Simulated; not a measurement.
# The 1T-SiSe2 bilayer (AA) between two gates, part 2 of 4

Aim: charge, voltage and capacitance of the 1T-SiSe2 bilayer (AA) in a field-effect set-up.

Plane-wave DFT, LDA, built-in PAW.

So far. Step 2 (Relaxing the slab): The lattice constant a goes from 3.510 to 3.442 Å.

## Step 3: Gated layer, added electrons 0, start network

The slab is cut off from its images along the normal. A charged sheet stands for each gate, the layer takes the opposite charge, and a barrier ahead of the sheet keeps electrons from leaking to it. The uncharged case sets the zero; a dense mesh is needed because few carriers fill a small part of the zone.

The cell differs from the one that the last finished run ended in (c 44.416 → 45.524 Å).

The input, input.yaml:

```yaml
crystal:
  lattice:
    - [3.4423157592, 0.0, 0.0]
    - [-1.7211578796, 2.9811328953, 0.0]
    - [0.0, 0.0, 45.5237669331]
  atoms:
    - { symbol: Se, position: [0.6666666667, 0.3333333333, 0.4030861512] }
    - { symbol: Si, position: [0.0, 0.0, 0.4343430654] }
    - { symbol: Se, position: [0.3333333333, 0.6666666667, 0.4656473765] }
    - { symbol: Se, position: [0.6666666667, 0.3333333333, 0.5343526235] }
    - { symbol: Si, position: [0.0, 0.0, 0.5656569346] }
    - { symbol: Se, position: [0.3333333333, 0.6666666667, 0.5969138488] }
  periodic: [true, true, false]
  symmetry: { detect: true }
kpoints:
  mp_grid: { grid: [36, 36, 1] }
  band_path:
    path: [[0, 0, 0], [0.5, 0, 0], [0.33333333, 0.33333333, 0], [0, 0, 0]]
    npoints: 16
hamiltonian:
  xc: lda
scf:
  occupations: { method: fermi_dirac, width: 0.05 }
  convergence: { dr2_threshold: 1.0e-10 }
output:
  forces: true
  eigenvalues: true
  dos: { projected: true, e_range: [-3, 3], de: 0.01 }
  write_potential: true
  write_density: true
  volumetric_format: npy
  elf: true
external_charges:
  - { charge: 0, barrier: 10, axis: 3, height: 30.674, sigma: 0.25 }
  - { charge: 0, barrier: 10, axis: 3, height: 14.85, sigma: 0.25 }
```

On the command line:

```console
$ dft run input.yaml --threads 4 --pin off --max-ram 12288MiB --backend cpu --events-out ev --progress --plain --runs-dir out
```

Numbers of over 12 decimals in the logs are rounded to 6 here.

Output:

```text
[...]
Crystal: 6 atoms, lattice volume = 467.165 Å³
Basis set: ecut = 420 eV, 9057 PW (Γ)
Bands: 44, of which v1, the nominal top of the filled ones, is band 36 counted from 1 (35 counted from 0)
Symmetry: 6 space group operations
k-points: 127 of 1296 (time reversal used)
[...]
SCF iter   1: F=—  HF=-22752.461674 eV  |F-HF|=—  |Δ(HF+E_count)|=         —  Δρ=2.42e-3  dr2=3.45e-2  ethr=1.77e-3  ⟨swp⟩=16.5  Hψ=40774  notcnv=0  defer=65
[...]
SCF iter  12: F=-22752.452014 eV  HF=-22752.452014 eV  |F-HF|=5.82e-11  |Δ(HF+E_count)|=  1.46e-11  Δρ=4.15e-8  dr2=3.32e-11  ethr=1.00e-12  ⟨swp⟩=23.3  Hψ=47129  notcnv=0
SCF 1 converged in 12 iterations: F = -22752.452014 eV  dr2 = 3.32e-11
[...]
NSCF: frozen V_eff on 49 k-points
[...]
SCF converged after 12 iterations
Free energy (F): -22752.452014 eV
[...]
Internal energy: -22752.451181 eV  (E = F + TS)
E sigma→0 (E₀):  -22752.451597 eV
Entropy (-TS):   -0.000833 eV (-0.139 meV/atom)
Fermi energy:    -5.524718 eV
[...]
--- Forces (eV/Å), atoms and charges each counted from 1 ---
  atom   1  Se    -0.00000000    -0.00000000     0.00614055
  atom   2  Si     0.00000000     0.00000000    -0.00024428
  atom   3  Se     0.00000000     0.00000000    -0.00042790
  atom   4  Se    -0.00000000    -0.00000000     0.00042382
  atom   5  Si    -0.00000000    -0.00000000     0.00025055
  atom   6  Se     0.00000000     0.00000000    -0.00613978
  external charge   1     0.00000000     0.00000000     0.00683936
  external charge   2     0.00000000     0.00000000    -0.00684416
  max |Σ_I F_I| component, the external charges' with the atoms': 1.83e-6 eV/Å
--- Band table (eV; the first three rows and the last of 127) ---
  k-point 0: bands = [... 32 lower, -6.1149, -6.1149, -6.0648, -6.0648, -3.4859, -2.9543, -2.1817, -2.1411, ... 4 higher]
  k-point 1: bands = [... 32 lower, -6.1026, -6.0574, -6.0216, -5.9752, -3.3883, -2.8827, -2.0987, -2.0618, ... 4 higher]
  k-point 2: bands = [... 32 lower, -6.2113, -6.1698, -5.9090, -5.8586, -3.1432, -2.7168, -1.9140, -1.8622, ... 4 higher]
  k-point 126: bands = [... 32 lower, -7.4593, -7.4593, -6.8597, -6.8597, -4.1569, -3.4692, -0.7586, -0.7586, ... 4 higher]
```

Run time: 2.1 min. Hardware: 4 threads of Arm Neoverse V1, shared host; peak memory 1.9 GiB; 8.3 min of CPU time.

Numbers from this step:

| Property | Result |
| --- | --- |
| energy at zero smearing | -22752.4516 eV |
| gap along the path | 0.3087 eV |
| smallest direct gap along the path | 0.9647 eV |
| gap, the smaller of path and mesh | 0.3050 eV |
| potential beyond the upper barrier and gate, less the barrier, from the Fermi level | 5.525 eV |

Running mean over a fixed 2.7 Å (it still follows the layers) of the planar mean; beyond a gate it holds the 10 eV model barrier. Electron's electrostatic potential energy less the Fermi level against z:

z (Å), electron's electrostatic potential energy less the Fermi level (eV) and a bar from the least value:
```
        4       15.5 ##############################
        6       15.5 ##############################
        8       15.5 ##############################
       10       15.5 ##############################
       12       15.5 ##############################
       14       13.7 ###########################
       16        6.1 #################
       18       -1.6 #######
       20       -6.8 
       22        0.1 #########
       24       -1.7 #######
       26       -6.8 
       28        0.5 ##########
       30        8.0 ####################
       32       15.1 #############################
       34       15.5 ##############################
       36       15.5 ##############################
       38       15.5 ##############################
       40       15.5 ##############################
```

The density of states has structure finer than the step of the table below, so its rows give means over 0.2 eV, whole bins alone (the curve runs from -3 to 2.11 eV). Peaks (eV: height): -2.41: 3.93, -2.11: 5.50, -1.72: 10.2, -1.44: 6.60, -1.12: 9.92, -1.00: 9.82, -0.65: 5.69.

The density of states by energy, zero at the Fermi level of the run, which the smearing sets inside the gap; means over each step:

energy (eV), density of states (states/eV a cell) and a bar:
```
     -2.8        2.0 #########
     -2.6        2.2 #########
     -2.4        2.8 ############
     -2.2        3.4 ##############
     -2.0        3.4 ##############
     -1.8        6.2 ##########################
     -1.6        3.9 ################
     -1.4        4.7 ####################
     -1.2        7.1 ##############################
     -1.0        6.9 #############################
     -0.8        3.7 ################
     -0.6        3.4 ##############
     -0.4        2.3 ##########
     -0.2        0.6 ###
      0.0        0.0 
      0.2        0.3 #
      0.4        0.9 ####
      0.6        0.9 ####
      0.8        1.0 ####
      1.0        1.1 ####
      1.2        1.2 #####
      1.4        1.8 ########
      1.6        2.3 ##########
      1.8        1.8 ########
      2.0        2.2 #########
```

Projected DOS per atom over height of the atomic layer and energy from the Fermi level. Layers: Se Si Se Se Si Se from below.

Ten even steps from '0' (0.00 states/eV) to '9' (1.79 states/eV), each cell a mean:
```
121121
111111
121121
111111
010010
010010
010010
000000
000000
000000
202202
303303
405504
909909
707707
505505
816618
413314
413314
313313
212212
212212
```
Columns: height of the atomic layer (Å) from 18.4 to 27.2 (not evenly spaced); rows upwards: energy from the Fermi level (eV) from -2.98 to 2.12.

Electronic bands along the path, in eV, zero at the Fermi level of the run, which the smearing sets inside the gap:

```csv
point,band 33,band 34,band 35,band 36,band 37,band 38,band 39,band 40
Γ,-0.59,-0.59,-0.54,-0.54,2.04,2.57,3.34,3.38
halfway,-1.88,-1.01,-0.50,-0.37,1.54,1.79,4.17,4.50
M,-1.78,-1.50,-1.00,-0.84,0.13,0.28,3.76,3.94
halfway,-1.97,-1.74,-1.51,-1.23,1.46,1.51,4.51,4.69
K,-1.93,-1.93,-1.33,-1.33,1.37,2.06,4.77,4.77
halfway,-1.89,-1.76,-1.21,-0.68,2.48,2.55,4.27,4.31
Γ,-0.59,-0.59,-0.54,-0.54,2.04,2.57,3.34,3.38
```

Electrostatic potential energy in the ca plane at fractional y = 0.000, with atoms of Si within 0.2 Å of it. With pseudopotentials it is smooth inside the atoms' cores, unlike the true potential.

Ten even steps from '0' (-53 eV) to '9' (10 eV), each cell a mean:
```
99999999999888888888773000367888888877510016
99999999999888888887776323677788888877642256
99999999999888888877777666777778888777776677
99999999999888888877667777766778887766777777
99999999999888888876667777766678887766777777
99999999999888888877777777777778888777777777
99999999999888888887776555677788888777765567
99999999999888888888775101577888888877620036
99999999999888888888763000367888888877500015
```
Columns run along c (16.0 Å, from fractional 0.24 to 0.59 of the cell; values clipped at the 3rd and 97th percentile), rows up along a (3.4 Å). Atoms in or near the plane, at fractional coordinates: Si at (0.43, 0.00), Si at (0.57, 0.00).

Valence density in the ca plane at fractional y = 0.000, with atoms of Si within 0.2 Å of it. It is the smooth field of the valence electrons, not physical close to the nuclei.

Ten even steps from '0' (0.00 e/Å³) to '9' (0.48 e/Å³), each cell a mean:
```
00000000000000000001257535752100000123663366
00000000000000000012457777753210001234687786
00000000000000000124677666776421012356766667
00000000000000000147986444689742113589754457
00000000000000000247996434699742113699753358
00000000000000000135786545687531112478754567
00000000000000000023567777765321001245777777
00000000000000000011357656753110000124675576
00000000000000000001246313642100000113652256
```
Columns run along c (16.0 Å, from fractional 0.24 to 0.59 of the cell), rows up along a (3.4 Å). Atoms in or near the plane, at fractional coordinates: Si at (0.43, 0.00), Si at (0.57, 0.00).

ELF in the ca plane at fractional y = 0.000, with atoms of Si within 0.2 Å of it. It is the smooth field of the valence electrons, not physical close to the nuclei.

Values, 5 rows by 16 columns, each cell a mean:
```
0.00 0.00 0.00 0.00 0.00 0.01 0.08 0.31 0.45 0.48 0.23 0.04 0.07 0.31 0.44 0.48
0.00 0.00 0.00 0.00 0.00 0.10 0.47 0.62 0.52 0.57 0.61 0.23 0.34 0.62 0.52 0.57
0.00 0.00 0.00 0.00 0.01 0.18 0.65 0.69 0.37 0.45 0.70 0.33 0.46 0.69 0.36 0.46
0.00 0.00 0.00 0.00 0.00 0.06 0.34 0.55 0.57 0.60 0.51 0.17 0.25 0.55 0.56 0.60
0.00 0.00 0.00 0.00 0.00 0.01 0.04 0.25 0.38 0.40 0.17 0.03 0.04 0.25 0.38 0.40
```
Columns run along c (16.0 Å, from fractional 0.24 to 0.59 of the cell), rows up along a (3.4 Å). Atoms in or near the plane, at fractional coordinates: Si at (0.43, 0.00), Si at (0.57, 0.00).

The gap, the smaller of path and mesh, is 0.305 eV.

## Step 4: Gated layer, added electrons 1×10¹³ per cm², start atoms

input.yaml, the sections that differ from step 3:

```yaml
total_charge: -0.010262
kpoints:
  mp_grid: { grid: [36, 36, 1] }
output:
  forces: true
  eigenvalues: true
  write_potential: true
  write_density: true
  volumetric_format: npy
external_charges:
  - { charge: 0, barrier: 10, axis: 3, height: 30.674, sigma: 0.25 }
  - { charge: 0.005131, axis: 3, height: 32.174, sigma: 0.5 }
  - { charge: 0, barrier: 10, axis: 3, height: 14.85, sigma: 0.25 }
  - { charge: 0.005131, axis: 3, height: 13.35, sigma: 0.5 }
# crystal, hamiltonian, scf: as in step 3
```

Output:

```text
[...]
Crystal: 6 atoms, lattice volume = 467.165 Å³
Basis set: ecut = 420 eV, 9057 PW (Γ)
Bands: 44, of which v1, the nominal top of the filled ones, is band 36 counted from 1 (35 counted from 0)
Symmetry: 6 space group operations
k-points: 127 of 1296 (time reversal used)
[...]
SCF iter  13: F=-22752.506401 eV  HF=-22752.506401 eV  |F-HF|=5.20e-10  |Δ(HF+E_count)|=  3.27e-11  Δρ=4.77e-8  dr2=8.83e-11  ethr=1.00e-12  ⟨swp⟩=23.7  Hψ=46541  notcnv=0
SCF 1 converged in 13 iterations: F = -22752.506401 eV  dr2 = 8.83e-11
[...]
SCF converged after 13 iterations
Free energy (F): -22752.506401 eV
[...]
Internal energy: -22752.504809 eV  (E = F + TS)
E sigma→0 (E₀):  -22752.505605 eV
Entropy (-TS):   -0.001592 eV (-0.265 meV/atom)
Fermi energy:    -5.069954 eV
[...]
--- Forces (eV/Å), atoms and charges each counted from 1 ---
  atom   1  Se    -0.00000000    -0.00000000     0.00243865
  atom   2  Si     0.00000000     0.00000000     0.01080472
  atom   3  Se     0.00000000     0.00000000    -0.00809044
  atom   4  Se    -0.00000000    -0.00000000     0.00808571
  atom   5  Si    -0.00000000    -0.00000000    -0.01079608
  atom   6  Se     0.00000000     0.00000000    -0.00244011
  external charge   1     0.00000000     0.00000000     0.00721298
  external charge   2     0.00000000     0.00000000    -0.00023195
  external charge   3     0.00000000     0.00000000    -0.00721798
  external charge   4     0.00000000     0.00000000     0.00023195
  max |Σ_I F_I| component, the external charges' with the atoms': 2.55e-6 eV/Å
--- Band table (eV; the first three rows and the last of 127) ---
  k-point 0: bands = [... 32 lower, -5.7645, -5.7645, -5.7132, -5.7132, -3.1409, -2.6074, -1.8311, -1.7892, ... 4 higher]
  k-point 1: bands = [... 32 lower, -5.7517, -5.7061, -5.6708, -5.6238, -3.0432, -2.5358, -1.7481, -1.7100, ... 4 higher]
  k-point 2: bands = [... 32 lower, -5.8603, -5.8188, -5.5581, -5.5074, -2.7981, -2.3695, -1.5636, -1.5109, ... 4 higher]
  k-point 126: bands = [... 32 lower, -7.1119, -7.1119, -6.5128, -6.5128, -3.8085, -3.1225, -0.4145, -0.4145, ... 4 higher]
```

Elapsed: 2 min, on 4 threads; peak memory 1.9 GiB.

Numbers from this step:

```
energy at zero smearing                                                             : -22752.5056 eV
potential beyond the upper barrier and gate, less the barrier, from the Fermi level : 5.070 eV
```

Against the uncharged case this takes +0.45 V.

## Step 5: Gated layer, added electrons -1×10¹³ per cm², start atoms

input.yaml: that of step 4 with these lines changed.

```diff
@@ -14,3 +14,3 @@
   symmetry: { detect: true }
-total_charge: -0.010262
+total_charge: 0.010262
 kpoints:
@@ -30,4 +30,4 @@
   - { charge: 0, barrier: 10, axis: 3, height: 30.674, sigma: 0.25 }
-  - { charge: 0.005131, axis: 3, height: 32.174, sigma: 0.5 }
+  - { charge: -0.005131, axis: 3, height: 32.174, sigma: 0.5 }
   - { charge: 0, barrier: 10, axis: 3, height: 14.85, sigma: 0.25 }
-  - { charge: 0.005131, axis: 3, height: 13.35, sigma: 0.5 }
+  - { charge: -0.005131, axis: 3, height: 13.35, sigma: 0.5 }
```

Output:

```text
[...]
Crystal: 6 atoms, lattice volume = 467.165 Å³
Basis set: ecut = 420 eV, 9057 PW (Γ)
Bands: 44, of which v1, the nominal top of the filled ones, is band 36 counted from 1 (35 counted from 0)
Symmetry: 6 space group operations
k-points: 127 of 1296 (time reversal used)
[...]
--- Band table (eV; the first three rows and the last of 127) ---
  k-point 0: bands = [... 32 lower, -6.4681, -6.4681, -6.4193, -6.4193, -3.8333, -3.3035, -2.5345, -2.4953, ... 4 higher]
  k-point 1: bands = [... 32 lower, -6.4563, -6.4115, -6.3752, -6.3295, -3.7357, -3.2321, -2.4515, -2.4159, ... 4 higher]
  k-point 2: bands = [... 32 lower, -6.5650, -6.5236, -6.2628, -6.2128, -3.4909, -3.0665, -2.2667, -2.2159, ... 4 higher]
  k-point 126: bands = [... 32 lower, -7.8092, -7.8092, -7.2091, -7.2091, -4.5074, -3.8179, -1.1047, -1.1047, ... 4 higher]
[key lines of the parts left out:]
SCF converged after 13 iterations
Free energy (F): -22752.393024 eV
Fermi energy:    -5.977103 eV
```

Run time: 2.1 min. Hardware: 4 threads; peak memory 1.9 GiB.

Against the uncharged case this takes -0.45 V.

## Step 6: Gated layer, added electrons 3×10¹³ per cm², start atoms

input.yaml: that of step 5 with these lines changed.

```diff
@@ -14,3 +14,3 @@
   symmetry: { detect: true }
-total_charge: 0.010262
+total_charge: -0.030786
 kpoints:
@@ -30,4 +30,4 @@
   - { charge: 0, barrier: 10, axis: 3, height: 30.674, sigma: 0.25 }
-  - { charge: -0.005131, axis: 3, height: 32.174, sigma: 0.5 }
+  - { charge: 0.015393, axis: 3, height: 32.174, sigma: 0.5 }
   - { charge: 0, barrier: 10, axis: 3, height: 14.85, sigma: 0.25 }
-  - { charge: -0.005131, axis: 3, height: 13.35, sigma: 0.5 }
+  - { charge: 0.015393, axis: 3, height: 13.35, sigma: 0.5 }
```

Output:

```text
[...]
Crystal: 6 atoms, lattice volume = 467.165 Å³
Basis set: ecut = 420 eV, 9057 PW (Γ)
Bands: 44, of which v1, the nominal top of the filled ones, is band 36 counted from 1 (35 counted from 0)
Symmetry: 6 space group operations
k-points: 127 of 1296 (time reversal used)
[...]
--- Band table (eV; the first three rows and the last of 127) ---
  k-point 0: bands = [... 32 lower, -5.0668, -5.0668, -5.0130, -5.0130, -2.4547, -1.9173, -1.1331, -1.0885, ... 4 higher]
  k-point 1: bands = [... 32 lower, -5.0531, -5.0068, -4.9723, -4.9243, -2.3570, -1.8456, -1.0500, -1.0096, ... 4 higher]
  k-point 2: bands = [... 32 lower, -5.1618, -5.1201, -4.8597, -4.8083, -2.1117, -1.6786, -0.8658, -0.8115, ... 4 higher]
  k-point 126: bands = [... 32 lower, -6.4205, -6.4205, -5.8223, -5.8223, -3.1149, -2.4325, 0.2704, 0.2704, ... 4 higher]
[key lines of the parts left out:]
SCF converged after 12 iterations
Free energy (F): -22752.603466 eV
Fermi energy:    -4.296642 eV
```

Elapsed: 2 min, on 4 threads; peak memory 1.9 GiB; 8 min of CPU time.

Against the uncharged case this takes +1.23 V.

## Step 7: Gated layer, added electrons -3×10¹³ per cm², start atoms

input.yaml: that of step 6 with these lines changed.

```diff
@@ -14,3 +14,3 @@
   symmetry: { detect: true }
-total_charge: -0.030786
+total_charge: 0.030786
 kpoints:
@@ -30,4 +30,4 @@
   - { charge: 0, barrier: 10, axis: 3, height: 30.674, sigma: 0.25 }
-  - { charge: 0.015393, axis: 3, height: 32.174, sigma: 0.5 }
+  - { charge: -0.015393, axis: 3, height: 32.174, sigma: 0.5 }
   - { charge: 0, barrier: 10, axis: 3, height: 14.85, sigma: 0.25 }
-  - { charge: 0.015393, axis: 3, height: 13.35, sigma: 0.5 }
+  - { charge: -0.015393, axis: 3, height: 13.35, sigma: 0.5 }
```

Output:

```text
[...]
Crystal: 6 atoms, lattice volume = 467.165 Å³
Basis set: ecut = 420 eV, 9057 PW (Γ)
Bands: 44, of which v1, the nominal top of the filled ones, is band 36 counted from 1 (35 counted from 0)
Symmetry: 6 space group operations
k-points: 127 of 1296 (time reversal used)
[...]
--- Band table (eV; the first three rows and the last of 127) ---
  k-point 0: bands = [... 32 lower, -7.1774, -7.1774, -7.1312, -7.1312, -4.5315, -4.0055, -3.2430, -3.2064, ... 4 higher]
  k-point 1: bands = [... 32 lower, -7.1667, -7.1227, -7.0855, -7.0409, -4.4342, -3.9342, -3.1600, -3.1268, ... 4 higher]
  k-point 2: bands = [... 32 lower, -7.2755, -7.2342, -6.9733, -6.9240, -4.1898, -3.7695, -2.9750, -2.9260, ... 4 higher]
  k-point 126: bands = [... 32 lower, -8.5120, -8.5120, -7.9109, -7.9109, -5.2113, -4.5184, -1.8001, -1.8001, ... 4 higher]
[key lines of the parts left out:]
SCF converged after 13 iterations
Free energy (F): -22752.263380 eV
Fermi energy:    -6.749494 eV
```

Run time: 2.1 min. Hardware: 4 threads; peak memory 1.9 GiB; 8.5 min of CPU time.

Against the uncharged case this takes -1.22 V.

(Continued in part 3 of 4.)

[Logs are printed without paths, hosts, clocks, repeated set-up lines and the standing remarks that a program may print on its own settings, such as how far it seeks lower states.]

[Hosts, paths, dates, database ids (printed as entryN), source tags and the programs' standing remarks are cut or masked in the printed files.]

[Maps of the electrostatic potential energy from the program leave out the sawtooth potential of an applied field or a dipole correction, so their vacuum need not be flat; planar profiles and work functions include it.]

[The density of states shown here was stored with 400 of the rows of the run's finer table, so its peaks can read low, often by over a quarter, or be missed, and its means over a window can be off by a tenth or more.]
